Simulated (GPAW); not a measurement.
Records of electronic-structure calculations.

## STM contrast on 1T-IrSTe monolayer

The cell holds 3 atoms: 1 Te, 1 Ir and 1 S. Its edges and angles: a = 3.685 Å, b = 3.685 Å, c = 18.693 Å, α = 90.0°, β = 90.0°, γ = 120.0°. Vacuum lies along c.

* method: GPAW, PAW setups; slab in vacuum (and 1 further level or step)
* program: GPAW 26.7.0
* settings of one run: mode pw, cutoff 400 eV, PBE, k mesh (9, 9), fermi-dirac smearing, smearing width 0.05 eV, nbands 160, dipole on, probe 5.8 Å, height 4 Å, vac 8 Å, STM (-1, 1) V
* cost: 2 runs, 10 min in all on 1 thread of Arm Neoverse V1, shared host (the runs of this entry)
* notes: The images are of Tersoff-Hamann type: an s-wave tip, no tip-sample forces, heights closer than in a microscope. The relaxation of atoms and cell ran in a fully periodic cell without the dipole layer, so the atoms of this polar layer felt a small spurious field. The cell holds an odd number of electrons, so without spin polarisation it must come out metallic and without a moment, whatever its true state. The layer’s cell and atoms come from the relaxation; spin-orbit coupling and temperature are left out.
* work function, upper and lower face: 5.357 and 4.571 eV
* dipole along the normal: -0.0513 e Å
* corrugation at -1 V: 0.508 Å
* corrugation at 1 V: 0.157 Å

The corrugation at constant current is largest at -1 V, where the tip height varies by 0.51 Å over the cell. Negative sample bias images filled states, positive bias empty ones. The two faces differ by 0.79 eV, the step that the slab's dipole makes (e p/(ε0 A) gives 0.79 eV), so the dipole layer is needed.

[Hosts, paths, dates, database ids (printed as entryN), source tags and the programs' standing remarks are cut or masked in the printed files.]
